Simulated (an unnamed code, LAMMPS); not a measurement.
# Amorphous Si (100 atoms): cheaper and dearer calculations compared, part 2 of 2

Aim: see how far forces, energy and pressure of amorphous Si (100 atoms) move when the settings change, and what each change costs. A setting counts as converged where the r.m.s. difference of forces stays under 1 % of the r.m.s. force.

unnamed code; Kohn-Sham DFT, PBE, PAW (set soft_2), plane waves.

The cell: 100 Si. The quench rate of 500 K/ps is orders of magnitude faster than experiment. The network of bonds at the start is that of the classical potential that made the cell. Only the Γ point is sampled, in a cell whose shortest periodic width is 13 Å.

So far. Step 8 (Support functions medium): Forces differ from the reference by 0.37 meV/Å r.m.s., 0.052 % of their size, well within a tolerance of 1 %; the energy by -0.25 meV/atom. It took 66 s and 11 cycles; the reference's time can't be set against it, since the two runs asked for unlike analyses. Step 9 (Cutoff 600 eV): Forces differ from the reference by 0.063 meV/Å r.m.s., 0.009 % of their size, well within a tolerance of 1 %; the energy by -0.21 meV/atom.

## (11) What the reference run shows

The comparisons rest on this run, so its electronic structure is set out here.

Neighbours are counted within 2.77 Å (Si-Si).

Length of the force by element and coordination:

```
element  coordination  atoms  mean length of the force (eV/Å)  spread  least  most
     Si           all    100                             1.12   0.466  0.284  2.71
     Si             4     80                             1.14   0.474  0.284  2.71
     Si             5     20                             1.05   0.424  0.444  2.13
```

Intrinsic-atomic-orbital charges by element and coordination:

```
element  coordination  atoms  mean charge (e)  spread    least    most
     Si           all    100                0  0.0351   -0.139   0.102
     Si             4     80            0.003    0.03  -0.0717  0.0879
     Si             5     20          -0.0122  0.0486   -0.139   0.102
```

States in the cell by windows of 0.5 eV, zero at the Fermi level; the larger projections on atomic orbitals stand beside the total:

```
from (eV)  to (eV)  total  Si p  Si s
      -10     -9.5    9.7   3.4   6.3
     -9.5       -9   10.0   3.5   6.4
       -9     -8.5   19.5   7.3  12.2
     -8.5       -8   18.4   7.4  10.9
       -8     -7.5   13.2   5.7   7.4
     -7.5       -7   10.5   5.0   5.4
       -7     -6.5   11.4   6.0   5.3
     -6.5       -6   13.1   7.2   5.7
       -6     -5.5   13.5   7.8   5.6
     -5.5       -5   16.1  10.2   5.8
       -5     -4.5   14.6  10.6   3.9
     -4.5       -4   19.1  15.7   3.2
       -4     -3.5   24.0  20.9   2.9
     -3.5       -3   26.2  23.2   2.7
       -3     -2.5   27.0  24.1   2.5
     -2.5       -2   28.0  25.3   2.2
       -2     -1.5   23.5  21.0   2.0
     -1.5       -1   21.9  19.4   2.0
       -1     -0.5   19.8  16.9   2.3
     -0.5        0   15.7  12.7   2.3
        0      0.5   15.3  11.3   3.0
      0.5        1   18.7  12.6   4.4
        1      1.5   23.9  16.5   4.8
      1.5        2   24.2  16.2   4.7
        2      2.5   25.2  16.6   4.3
      2.5        3   25.0  16.0   4.2
```

Between -13 and -10 eV lie 45 more states.

The levels nearest the highest filled one (over half full), pooled over k-points and spins:

```
level less the highest filled one (eV)  occupation
                                -0.233           2
                                -0.213           2
                                -0.159           2
                                -0.151           2
                               -0.0703        2.00
                                     0        1.73
                                0.0782       0.269
                                 0.186           0
                                 0.248           0
                                 0.305           0
                                 0.360           0
                                 0.396           0
```

ELF in the ac plane at fractional y = 0.373, with atoms of Si within 0.2 Å of it. It is the smooth field of the valence electrons, not physical close to the nuclei.

Ten even steps from '0' (0.01) to '9' (0.93), each cell a mean:
```
112235774447998534664445544689985200
000012553446765678863111113689985200
000001367776422367764200136655566421
321110124543101256654211257634368753
776542101110012578874200135765677666
998676420000125678874211113577544468
885478741000245333477654444554311257
655688642101267643699853577653210124
467876421112358876799733366532100002
367753100124455654456544454210000001
366653200257876421014799862000122211
245777533468997410013689863102577632
125887778865677532345656775213699862
125654379986566655688767897412479863
125634357765555666788767887421135541
024678876322246888664323566543111110
002578986433468998632101257887520000
000246776677767887311001368899852000
001256765678777764111123466567863000
024689986444445431112455676678752000
246778875210011221124666676677763100
367543576311134665446534477666676300
367534899755578766677755799733456311
245557999768899543577888988644456311
```
Columns run along a (12.7 Å), rows up along c (12.7 Å). Atoms in or near the plane, at fractional coordinates: Si at (0.64, 0.63), Si at (0.15, 0.41), Si at (0.81, 0.86), Si at (0.82, 0.04), Si at (0.46, 0.00), Si at (0.26, 0.96), Si at (0.64, 0.08), Si at (0.46, 0.70).

Valence density in the ac plane at fractional y = 0.373, with atoms of Si within 0.2 Å of it. It is the smooth field of the valence electrons, not physical close to the nuclei.

Ten even steps from '0' (0.01 e/Å³) to '9' (0.54 e/Å³), each cell a mean:
```
011123575247767545653222223579863100
000001354346534567642100012479852100
000001135553211245532100113555663210
111000112211001234432100124632465321
443321100000001356642100123676665434
787653210000013578853111112455433346
886565310000125423675433333333211235
566675311001136643788755665332111113
346653210011235766667732465321100011
234432100112344332234555553110000011
234432111134554211012477631000112111
234554322357874210012467642101244432
224687665666675311123456653112467642
124663478776554433334566875222356532
113542366544444555544445665321222211
002357764322235676532222344432110000
000135654222357886421111235654210000
000013444333456764211111246876310000
000123443333344432111112356556410000
001245543211112211112334456666420000
013566642100001111123566666666421000
135533553110012333346632587776653100
136645886422235556667743698852354211
123457999655567522665556666653454211
```
Columns run along a (12.7 Å), rows up along c (12.7 Å). Atoms in or near the plane, at fractional coordinates: Si at (0.64, 0.63), Si at (0.15, 0.41), Si at (0.81, 0.86), Si at (0.82, 0.04), Si at (0.46, 0.00), Si at (0.26, 0.96), Si at (0.64, 0.08), Si at (0.46, 0.70).

Intrinsic-atomic-orbital charges run from -0.14 to +0.10 e. Within 0.4 eV of the Fermi level the largest share is Si p (82 % of the projected weight).

## (12) Local order

These statistics describe the geometry on which the runs were made.

Density 2.26 g/cm³, 20.62 Å³ an atom.

Pair distribution function in bins of 0.2 Å:

```
r (Å)  total
 2.10   0.03
 2.30   2.25
 2.50   3.46
 2.70   0.12
 2.90   0.08
 3.10   0.38
 3.30   0.67
 3.50   0.95
 3.70   1.60
 3.90   1.62
 4.10   1.16
 4.30   1.14
 4.50   0.82
 4.70   0.87
 4.90   0.83
 5.10   0.70
 5.30   0.94
 5.50   1.17
 5.70   1.17
 5.90   1.12
 6.10   1.00
 6.30   0.96
```

Bonds by pair of elements; cutoffs follow the first minimum of g(r), held within bounds set by covalent radii, and pairs that aren't listed don't count as bonded:

```
pair A-B  cutoff (Å)  bonds  mean length (Å)  spread (Å)  shortest (Å)  B about A  A about B
   Si-Si        2.77    210             2.43       0.084          2.19        4.2        4.2
```

How many atoms have how many bonded neighbours:

```
element  mean   4   5
     Si   4.2  80  20
```

Bond angles (no mean is given where the spread exceeds 20°):

```
   angle  count  mean (°)  spread (°)
Si-Si-Si    680       107        19.9
```

Bond length by coordination (bonds to H left out):

```
element  coordination  atoms  mean bond length (Å)
     Si             4     80                  2.42
     Si             5     20                  2.46
```

Rings of the network by King's shortest-path rule, up to 12 atoms, one path for each pair of neighbours; H, halogens, alkali and alkaline-earth atoms are left out, and the last column divides by all other atoms, bonded or not:

```
ring size (atoms)  rings  per network atom
                3      7              0.07
                4     14              0.14
                5     63              0.63
                6     85              0.85
                7     51              0.51
                8      9              0.09
```

The first maximum of g(r) stands at about 2.4 Å. With the cutoffs above, 80 % of Si atoms have 4 bonded neighbours. Bonds at Si atoms with 4 neighbours average 2.42 Å, against 2.46 Å at those with 5. Rings of 6 atoms are the most common (37 % of those counted); sizes run from 3 to 8.

The surroundings of Si73, whose charge lies farthest from its element's mean, nearest first, numbered as they follow in the input and with coordinates relative to it.

```
atom      x      y      z  distance (Å)  bonds  intrinsic-atomic-orbital charge (e)     Fx     Fy  Fz (eV/Å)
Si73   0.00   0.00   0.00          0.00      5                                -0.14   0.17  -0.75      -1.04
Si62   2.35   0.44   0.44          2.43      4                                 0.09   0.85   0.08      -0.51
Si24  -1.93  -1.48   0.37          2.46      4                                 0.04   0.88  -0.61      -0.27
Si35   1.16  -2.03  -0.81          2.47      4                                 0.00  -0.18  -0.42       1.23
Si51   0.39  -0.13   2.51          2.55      4                                 0.08  -0.16   0.81      -0.20
Si70   0.19   0.69  -2.47          2.57      4                                 0.02  -0.74  -0.30       0.33
Si21  -2.21   1.08  -2.26          3.34      4                                 0.00   0.42   1.09      -0.88
Si65  -1.88   0.86   2.90          3.56      4                                 0.03   0.12  -0.61       0.15
Si93  -2.88  -1.20  -1.77          3.58      4                                -0.01   0.27  -0.09      -0.58
Si69   2.27   1.31   2.61          3.70      4                                -0.01  -0.32   0.08       0.39
Si10   2.86   2.48  -0.74          3.86      4                                 0.01  -0.22   0.01      -0.34
Si85   3.50  -1.65  -0.43          3.89      4                                -0.03   0.63   0.47       0.34
Si11   1.19  -2.43  -3.01          4.05      4                                 0.04   0.42  -0.66      -2.22
Si22  -3.45  -0.79   1.97          4.05      4                                 0.01   0.65   0.88       0.96
```

The column of bonds counts only the pairs Si-Si within 2.77 Å; other neighbours, such as metal atoms beside each other in a compound, aren't counted, and periodic images can show an atom twice.

## (13) Results

| Quantity | Value |
| --- | --- |
| free energy per atom | -635.4187 eV/atom |
| pressure | -0.9888 GPa |
| r.m.s. force component | 0.702 eV/Å |
| wall time of the 7 DFT runs | 6.8 min |

In words: Tightening the reference moves its forces by 0.009 % with a cutoff of 600 eV, within the tolerance. No finished run tests a denser k-mesh on its own, so convergence there is open, and in a cell without a clear gap sampling can be the largest error. Of the other numerical variants, support functions high (0.012 %) and support functions medium (0.052 %) stay within 1 % of the reference. Among the changes of functional, dispersion, potentials or spin set against this reference, functional r2SCAN (500 eV) moves the forces most, by 100 meV/Å r.m.s. (14 %). At 100 atoms the fastest of the runs at a preset level, support functions medium, takes roughly 2.8 times the time of plane waves (whose run also made extra analyses, so the like-for-like ratio is larger), in 11 SCF cycles against 9. Differences between support functions and plane waves include what basis error the plane-wave run still has.

Counting bands leaves a spacing of only 0.078 eV (at Γ alone), which the smearing bridges: 2 levels are partly filled by over 2 %, so a gap, if any, is small at this level. With the cutoffs above, 80 % of Si atoms have 4 bonded neighbours.

Caveats: The force components of 0.70 eV/Å r.m.s. come partly from thermal motion and partly from the difference between the classical potential and DFT. The pressure of a single frame lacks the kinetic term.

Calculation beside experiment:

```
             quantity  measured  this cell  difference  method of the measurement
number of Si about Si       3.9        4.2      +7.7 %          X-ray diffraction
```

The cell differs from the measured neighbour counts by up to 7.7 %. The network comes from the model that made the cell; DFT did not move the atoms, so distances and counts test that model. Our coordination numbers hang on a cutoff, and experiments count neighbours in their own ways.

Wall times in the study that this comes from, which may hold more runs than are used here (Si, 100 atoms), on shared hosts:

| program | run | level | k-mesh | cutoff | hardware | wall time |
| --- | --- | --- | --- | --- | --- | --- |
| unnamed code | SCF and DOS | PBE | 1×1×1 | 420 eV | 4 threads of Arm Neoverse V2 | 24 s |
| unnamed code | SCF and DOS | PBE, high-accuracy support functions | 1×1×1 | 420 eV | 4 threads of Arm Neoverse V2 | 3 min |
| unnamed code | SCF and DOS | r2SCAN | 1×1×1 | 500 eV | 4 threads of Arm Neoverse V2 | 62 s |
| unnamed code | SCF and DOS | RPBE | 1×1×1 | 420 eV | 4 threads of Arm Neoverse V2 | 21 s |
| unnamed code | SCF and DOS | revPBE | 1×1×1 | 420 eV | 4 threads of Arm Neoverse V2 | 22 s |
| unnamed code | SCF and DOS | PBE, medium-accuracy support functions | 1×1×1 | 420 eV | 4 threads of Arm Neoverse V2 | 66 s |
| unnamed code | SCF and DOS | PBE | 1×1×1 | 600 eV | 4 threads of Arm Neoverse V2 | 34 s |

[Logs are printed without paths, hosts, clocks, repeated set-up lines and the standing remarks that a program may print on its own settings, such as how far it seeks lower states.]

[Hosts, paths, dates, database ids (printed as entryN), source tags and the programs' standing remarks are cut or masked in the printed files.]
